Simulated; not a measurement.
In doubt: masses and optical values from hybrid runs of this build are listed as unsure, which bears on the screening that GW takes from such a start.

Rows from a G0W0 calculation on PtSe2/PtSe2 (1T bilayer) (G0W0 on HSE06, plane waves, PAW; PAW set soft_1; 6×6×1 mesh, 353 empty bands, screening to 48 eV, PAW set soft_1 files), in eV. Spin-orbit coupling is left out.

```
row                      k  band   start       Σx  Σc at the solution      Vxc
  A  (0.333, 0.333, 0.000)    c2  -3.858  -15.653              -2.785  -19.050
  B  (0.333, 0.333, 0.000)    c1  -4.185  -16.288              -2.603  -19.539
  C  (0.000, 0.167, 0.000)    c1  -3.981  -16.108              -2.351  -19.102
  D  (0.000, 0.167, 0.000)    c2  -3.623  -15.739              -2.498  -18.878
  E  (0.333, 0.333, 0.000)    v1  -7.401  -23.172               2.921  -20.750
  F  (0.000, 0.167, 0.000)    v1  -5.585  -18.569               1.344  -17.563
```

Q: Give the quasiparticle energies and the shift of each level.

The quasiparticle equation reads E = start + Σx + Σc(E) − Vxc.

```csv
row,E (eV),shift (eV)
A,-3.246,+0.612
B,-3.537,+0.648
C,-3.337,+0.644
D,-2.981,+0.642
E,-6.901,+0.500
F,-5.248,+0.338
```

The gap over the computed points goes from 1.40 eV to 1.71 eV.

Limits: not at the basis limit; coarse mesh for a sheet; no spin polarisation; d states lean on the start; no spin-orbit coupling.

Measured cost: 2.5 min on 1 × NVIDIA H100 80GB HBM3 (shared by up to 6 runs) with 3 threads of AMD EPYC 7R13 (Zen 3), shared host (G0W0, HSE06, PtSe2, 6 atoms, k-mesh 6×6×1, cutoff 420 eV, 353 empty bands, screening cutoff 48 eV, contour deformation).

[Paths, hosts, dates, memory and timing lines, banners, echoed tables and standing remarks are left out of the program output.]

[Logs are printed without paths, hosts, clocks, repeated set-up lines and the standing remarks that a program may print on its own settings, such as how far it seeks lower states.]

[Runs of the session that timed out or met a known fault of the program may be left out.]

[Cells called generated may have been cut or substituted from an entry of the Crystallography Open Database or the Materials Project.]

[Hosts, paths, dates, database ids (printed as entryN), source tags and the programs' standing remarks are cut or masked in the printed files.]
